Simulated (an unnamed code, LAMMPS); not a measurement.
# A ladder of settings on amorphous Si (128 atoms), part 2 of 2

Aim: see how far forces, energy and pressure of amorphous Si (128 atoms) move when the settings change, and what each change costs. A setting counts as converged where the r.m.s. difference of forces stays under 1 % of the r.m.s. force.

unnamed code; Kohn-Sham DFT, PBE, PAW (set soft_2), plane waves.

The cell: 128 Si. The quench rate of 50 K/ps is many orders above laboratory rates. The starting topology of bonds comes from the classical model. Only the Γ point is sampled in the main run, in a cell whose shortest periodic width is 14 Å.

So far. Step 11 (Spin polarised): Forces differ from the reference by 0.007 meV/Å r.m.s., 0.0012 % of their size. It took 80 s and 21 cycles; the reference's time can't be set against it, since the two runs asked for unlike analyses. The run ended on the unpolarised solution; from a start without moments that doesn't show that none is preferred.

**14. What the reference run shows**

With the settings judged, the reference run is read for its physics.

Neighbours are counted within 2.77 Å (Si-Si).

Length of the force by element and coordination:

| element | coordination | atoms | mean length of the force (eV/Å) | spread | least | most |
| --- | --- | --- | --- | --- | --- | --- |
| Si | all | 128 | 0.871 | 0.338 | 0.278 | 1.70 |
| Si | 3 | 1 | 1.15 | 0 | 1.15 | 1.15 |
| Si | 4 | 100 | 0.888 | 0.343 | 0.281 | 1.70 |
| Si | 5 | 27 | 0.797 | 0.309 | 0.278 | 1.53 |

The mean of these charges, 0.053 e, is only the charge that the projection spills.

Löwdin charges by element and coordination (they lack the spilled electrons, 0.053 e an atom on average):

| element | coordination | atoms | mean charge (e) | spread | least | most |
| --- | --- | --- | --- | --- | --- | --- |
| Si | all | 128 | 0.0528 | 0.0297 | -0.0494 | 0.128 |
| Si | 3 | 1 | 0.0358 | 0 | 0.0358 | 0.0358 |
| Si | 4 | 100 | 0.0568 | 0.0284 | -0.0494 | 0.128 |
| Si | 5 | 27 | 0.0386 | 0.0306 | -0.0106 | 0.122 |

Density of states as counts of states in windows of 1 eV (from the Fermi level), total and the larger projections:

| from (eV) | to (eV) | total | Si p | Si s |
| --- | --- | --- | --- | --- |
| -14 | -13 | 0.0 | 0.0 | 0.0 |
| -13 | -12 | 7.5 | 1.5 | 5.9 |
| -12 | -11 | 24.7 | 7.3 | 17.3 |
| -11 | -10 | 24.1 | 8.1 | 15.8 |
| -10 | -9 | 43.0 | 15.5 | 27.3 |
| -9 | -8 | 35.7 | 14.4 | 21.1 |
| -8 | -7 | 26.2 | 12.2 | 13.8 |
| -7 | -6 | 39.0 | 20.4 | 18.3 |
| -6 | -5 | 39.6 | 25.7 | 13.5 |
| -5 | -4 | 45.3 | 37.5 | 7.3 |
| -4 | -3 | 66.2 | 58.5 | 6.9 |
| -3 | -2 | 66.0 | 59.2 | 5.7 |
| -2 | -1 | 53.2 | 47.0 | 4.9 |
| -1 | 0 | 43.4 | 35.3 | 6.3 |
| 0 | 1 | 48.2 | 34.5 | 9.9 |
| 1 | 2 | 62.5 | 41.2 | 13.1 |
| 2 | 3 | 74.6 | 48.3 | 12.3 |

The levels nearest the highest filled one (over half full), pooled over k-points and spins:

| level less the highest filled one (eV) | occupation |
| --- | --- |
| -0.296 | 2 |
| -0.181 | 2 |
| -0.142 | 2 |
| -0.0789 | 2 |
| -0.0454 | 2 |
| 0 | 1.92 |
| 0.0634 | 0.068 |
| 0.077 | 0.01 |
| 0.110 | 0 |
| 0.199 | 0 |
| 0.22 | 0 |
| 0.272 | 0 |

Electrostatic potential energy in the ac plane at fractional y = 0.389, with atoms of Si within 0.2 Å of it. With pseudopotentials it is smooth inside the atoms' cores, unlike the true potential.

Ten even steps from '0' (-46 eV) to '9' (10 eV), each cell a mean:
```
998766899988899999999999999998778999999
999989999987678999999999999985336899999
999999999886568999999999999986336899999
999998655788889999999999999998888876678
999985100379999999999999999999999720027
999986200489999999999999999999999720027
999998767889999888999999999999999976679
999999986568997434789999986568999999999
987889840004884000379999873247999999999
621268851015886312689999987678999999998
510058987678999888899998888999999999998
865689999866789976568985336899999999999
888899998520378840015874115899999999999
434789998632478840015887567899999999987
000489999887899987678999999999999999984
323689999999999999999999999998889999986
888999999999999999999999999863126898777
799999999999999999999999999850004774113
689999999888889999999999999875347872001
899999999987678999999999988888899987556
999999999998889999998888875689999999999
999999999999999999998778877789999999999
998877899999999999999889999999999999999
997545799988999999999999999999999999999
```
Columns run along a (13.7 Å; values clipped at the 3rd and 97th percentile), rows up along c (13.7 Å). Atoms in or near the plane, at fractional coordinates: Si at (0.78, 0.27), Si at (0.24, 0.62), Si at (0.91, 0.79), Si at (0.46, 0.45), Si at (0.42, 0.63), Si at (0.94, 0.23), Si at (0.03, 0.39), Si at (0.19, 0.79).

Valence density in the ac plane at fractional y = 0.389, with atoms of Si within 0.2 Å of it. It is the smooth field of the valence electrons, not physical close to the nuclei.

Ten even steps from '0' (0.01 e/Å³) to '9' (0.51 e/Å³), each cell a mean:
```
124565432357753100000000001246764210000
112333222368974200000000001369876421000
122222233567654210000000001246667643221
333345557886433221100000000123456776554
533467524874222222110000000001124663367
322246545752112343211000001111113563356
111123689852123466421001123432112456543
111112479875445677631001257875321222211
344444674247777413542001356776321111112
665687775467766657742112357653210001124
763476556887544578642223576531100011235
677653234787644567765566667521000012345
677532235765677774258998568642100012345
767643346876676774357766677643211111246
324753334554433345543222234444321111246
866542111111100111110000011356653212358
864211111111000000000000001367666555679
642101123333222110000000002464248998557
531001235666665431100000113578667787335
421111124567788642111223445666433345666
221222112344555322123467887653210012333
123444211122322111123578886532100000011
125787532222211000012344433221100000000
125788643334431000000111111122221000000
```
Columns run along a (13.7 Å), rows up along c (13.7 Å). Atoms in or near the plane, at fractional coordinates: Si at (0.78, 0.27), Si at (0.24, 0.62), Si at (0.91, 0.79), Si at (0.46, 0.45), Si at (0.42, 0.63), Si at (0.94, 0.23), Si at (0.03, 0.39), Si at (0.19, 0.79).

Löwdin charges run from -0.05 to +0.13 e, about a mean that is the spilled charge alone. Within 0.4 eV of the Fermi level the largest share is Si p (81 % of the projected weight).

**15. Local order**

Bonds and neighbours are counted at the geometry of the runs.

Density 2.32 g/cm³, 20.11 Å³ an atom.

Pair distribution function in bins of 0.1 Å:

| r (Å) | total |
| --- | --- |
| 2.15 | 0.00 |
| 2.25 | 0.68 |
| 2.35 | 4.58 |
| 2.45 | 4.39 |
| 2.55 | 1.75 |
| 2.65 | 0.11 |
| 2.75 | 0.00 |
| 2.85 | 0.03 |
| 2.95 | 0.23 |
| 3.05 | 0.48 |
| 3.15 | 0.45 |
| 3.25 | 0.61 |
| 3.35 | 0.56 |
| 3.45 | 1.11 |
| 3.55 | 1.09 |
| 3.65 | 1.26 |
| 3.75 | 1.36 |
| 3.85 | 1.92 |
| 3.95 | 1.73 |
| 4.05 | 1.78 |
| 4.15 | 1.25 |
| 4.25 | 1.04 |
| 4.35 | 0.78 |
| 4.45 | 0.69 |
| 4.55 | 0.95 |
| 4.65 | 0.70 |
| 4.75 | 0.95 |
| 4.85 | 0.84 |
| 4.95 | 0.71 |
| 5.05 | 0.87 |
| 5.15 | 0.84 |
| 5.25 | 0.86 |
| 5.35 | 0.89 |
| 5.45 | 0.98 |
| 5.55 | 1.03 |
| 5.65 | 1.11 |
| 5.75 | 1.09 |
| 5.85 | 1.05 |
| 5.95 | 0.97 |
| 6.05 | 1.09 |
| 6.15 | 1.23 |
| 6.25 | 0.97 |
| 6.35 | 0.99 |
| 6.45 | 1.02 |

Bonds by pair of elements; cutoffs follow the first minimum of g(r), held within bounds set by covalent radii, and pairs that aren't listed don't count as bonded:

| pair A-B | cutoff (Å) | bonds | mean length (Å) | spread (Å) | shortest (Å) | B about A | A about B |
| --- | --- | --- | --- | --- | --- | --- | --- |
| Si-Si | 2.77 | 269 | 2.42 | 0.076 | 2.23 | 4.20 | 4.20 |

How many atoms have how many bonded neighbours:

| element | mean | 3 | 4 | 5 |
| --- | --- | --- | --- | --- |
| Si | 4.20 | 1 | 100 | 27 |

Bond angles, per cent of each kind in bins of 5°:

| angle (°) | Si-Si-Si |
| --- | --- |
| 55–60 | 1.4 |
| 60–65 | 1.4 |
| 65–70 | 0.0 |
| 70–75 | 1.3 |
| 75–80 | 3.0 |
| 80–85 | 3.9 |
| 85–90 | 6.2 |
| 90–95 | 6.8 |
| 95–100 | 9.5 |
| 100–105 | 10.0 |
| 105–110 | 15.1 |
| 110–115 | 12.7 |
| 115–120 | 10.0 |
| 120–125 | 4.5 |
| 125–130 | 3.8 |
| 130–135 | 2.5 |
| 135–140 | 1.7 |
| 140–145 | 1.3 |
| 145–150 | 0.9 |
| 150–155 | 1.6 |
| 155–160 | 1.3 |
| 160–165 | 0.6 |
| 165–170 | 0.5 |
| 170–175 | 0.0 |
| 175–180 | 0.3 |

Bond angles (no mean is given where the spread exceeds 20°):

| angle | count | mean (°) | spread (°) |
| --- | --- | --- | --- |
| Si-Si-Si | 873 | 107 | 19.8 |

Bond length by coordination (bonds to H left out):

| element | coordination | atoms | mean bond length (Å) |
| --- | --- | --- | --- |
| Si | 3 | 1 | 2.34 |
| Si | 4 | 100 | 2.41 |
| Si | 5 | 27 | 2.46 |

Rings of the network by King's shortest-path rule, up to 12 atoms, one path for each pair of neighbours; H, halogens, alkali and alkaline-earth atoms are left out, and the last column divides by all other atoms, bonded or not:

| ring size (atoms) | rings | per network atom |
| --- | --- | --- |
| 3 | 8 | 0.062 |
| 4 | 17 | 0.133 |
| 5 | 79 | 0.617 |
| 6 | 117 | 0.914 |
| 7 | 59 | 0.461 |
| 8 | 17 | 0.133 |

The first maximum of g(r) stands at about 2.4 Å. With the cutoffs above, 78 % of Si atoms have 4 bonded neighbours. Bonds at Si atoms with 4 neighbours average 2.41 Å, against 2.46 Å at those with 5. Rings of 6 atoms are the most common (39 % of those counted); sizes run from 3 to 8.

The surroundings of Si111, which has 5 bonded neighbours where the commonest count for Si is 4, nearest first, numbered as they follow in the input and with coordinates relative to it.

| atom | x | y | z | distance (Å) | bonds | Löwdin charge (e) | Fx | Fy | Fz (eV/Å) |
| --- | --- | --- | --- | --- | --- | --- | --- | --- | --- |
| Si111 | 0.00 | 0.00 | 0.00 | 0.00 | 5 | 0.04 | -0.96 | 0.53 | -0.04 |
| Si107 | 0.94 | -1.19 | -1.83 | 2.38 | 4 | 0.07 | 0.07 | -0.65 | -0.19 |
| Si72 | -2.20 | 0.11 | -1.03 | 2.43 | 4 | 0.08 | 1.02 | 0.54 | -0.04 |
| Si116 | 1.38 | 2.03 | -0.02 | 2.45 | 5 | 0.05 | -0.05 | 0.51 | -0.58 |
| Si9 | -0.87 | -1.75 | 1.50 | 2.46 | 4 | 0.05 | 1.64 | -0.10 | -0.43 |
| Si118 | -0.77 | 2.07 | 1.40 | 2.61 | 5 | 0.09 | -0.53 | -0.19 | 0.49 |
| Si12 | 1.62 | -1.94 | 1.78 | 3.09 | 4 | 0.05 | -1.36 | -0.73 | 0.20 |
| Si36 | 1.79 | -2.86 | -0.38 | 3.39 | 4 | 0.05 | 0.15 | 0.14 | -0.34 |
| Si24 | 3.26 | 0.81 | -0.72 | 3.43 | 4 | 0.07 | 0.13 | 0.04 | 0.44 |
| Si112 | 3.07 | -0.19 | 1.57 | 3.46 | 4 | 0.05 | 1.10 | 0.32 | -0.82 |
| Si84 | -1.53 | 0.33 | -3.37 | 3.72 | 4 | 0.08 | 0.55 | -0.21 | 0.58 |
| Si1 | 0.31 | 1.30 | 3.49 | 3.74 | 5 | 0.02 | -0.04 | -0.31 | -0.26 |
| Si7 | -3.35 | -1.90 | -0.48 | 3.88 | 4 | 0.01 | 0.61 | -0.35 | -0.03 |

The column of bonds counts only the pairs Si-Si within 2.77 Å; other neighbours, such as metal atoms beside each other in a compound, aren't counted, and periodic images can show an atom twice.

**16. Outcome**

```yaml
free_energy_per_atom: -635.4125 eV/atom
pressure: -0.3222 GPa
r_m_s_force_component: 0.5391 eV/Å
wall_time_of_the_10_dft_runs: 20 min
```

What this shows: Tightening the reference moves its forces by 0.012 % with a cutoff of 600 eV and 18 % with the k-mesh 2×2×2, so it isn't converged in k-sampling. Of the other numerical variants, support functions medium (0.078 %) stays within 1 % of the reference; scf.occupations.method = "cold" and scf.occupations.width = 0.15 (5.4 %) lies over 1 %. Dispersion D4 (7.2 %) is in doubt, since the dispersion model switches parameters near this geometry. Among the changes of functional, dispersion, potentials or spin set against this reference that can be judged, functional BLYP moves the forces most, by 93 meV/Å r.m.s. (17 %). Left aside here: dispersion D4 (39 meV/Å) and spin polarised (0.007 meV/Å). At 128 atoms the run with support functions medium takes roughly 1.9 times the time of plane waves (whose run also made extra analyses, so the like-for-like ratio is larger), in 11 SCF cycles against 9. Differences between support functions and plane waves include what basis error the plane-wave run still has.

Counting bands leaves a spacing of only 0.063 eV (at Γ alone), which the smearing bridges: 2 levels are partly filled by over 2 %, so a gap, if any, is small at this level. With the cutoffs above, 78 % of Si atoms have 4 bonded neighbours.

What to keep in mind: In the spin-polarised runs the search for a state of lower energy was switched off. The force components of 0.54 eV/Å r.m.s. come partly from thermal motion and partly from the difference between the classical potential and DFT. The pressure of a single frame lacks the kinetic term.

Against the measurements quoted at the start:

| quantity | measured | this cell | difference | method of the measurement |
| --- | --- | --- | --- | --- |
| number of Si about Si | 3.9 | 4.20 | +7.8 % | X-ray diffraction |

The cell differs from the measured neighbour counts by up to 7.8 %. The network comes from the model that made the cell; DFT did not move the atoms, so distances and counts test that model. Our coordination numbers hang on a cutoff, and experiments count neighbours in their own ways.

Measured cost of this study's runs, whether or not they are used above (Si, 128 atoms), on shared hosts:

| program | run | level | k-mesh | cutoff | hardware | runs | wall time |
| --- | --- | --- | --- | --- | --- | --- | --- |
| unnamed code | SCF and DOS | PBE | 1×1×1 | 420 eV | 4 threads of Arm Neoverse V1 | 2 | 45 to 48 s each |
| unnamed code | SCF and DOS | PBE, medium-accuracy support functions | 1×1×1 | 420 eV | 4 threads of Arm Neoverse V1 | 1 | 91 s |
| unnamed code | SCF and DOS | PBE | 1×1×1 | 460 eV | 4 threads of Arm Neoverse V1 | 1 | 66 s |
| unnamed code | SCF and DOS | PBE | 1×1×1 | 500 eV | 4 threads of Arm Neoverse V1 | 1 | 56 s |
| unnamed code | SCF and DOS | PBE | 1×1×1 | 600 eV | 4 threads of Arm Neoverse V1 | 1 | 74 s |
| unnamed code | SCF and DOS | BLYP | 1×1×1 | 420 eV | 4 threads of Arm Neoverse V1 | 1 | 44 s |
| unnamed code | SCF and DOS | PBE | 2×2×2 | 420 eV | 4 threads of Arm Neoverse V1 | 1 | 11 min |
| unnamed code | SCF and DOS | PBE+D4 | 1×1×1 | 420 eV | 4 threads of Arm Neoverse V1 | 1 | 44 s |
| unnamed code | SCF and DOS | PBE, spin-polarised | 1×1×1 | 420 eV | 4 threads of Arm Neoverse V1 | 1 | 80 s |

[Logs are printed without paths, hosts, clocks, repeated set-up lines and the standing remarks that a program may print on its own settings, such as how far it seeks lower states.]

[Hosts, paths, dates, database ids (printed as entryN), source tags and the programs' standing remarks are cut or masked in the printed files.]
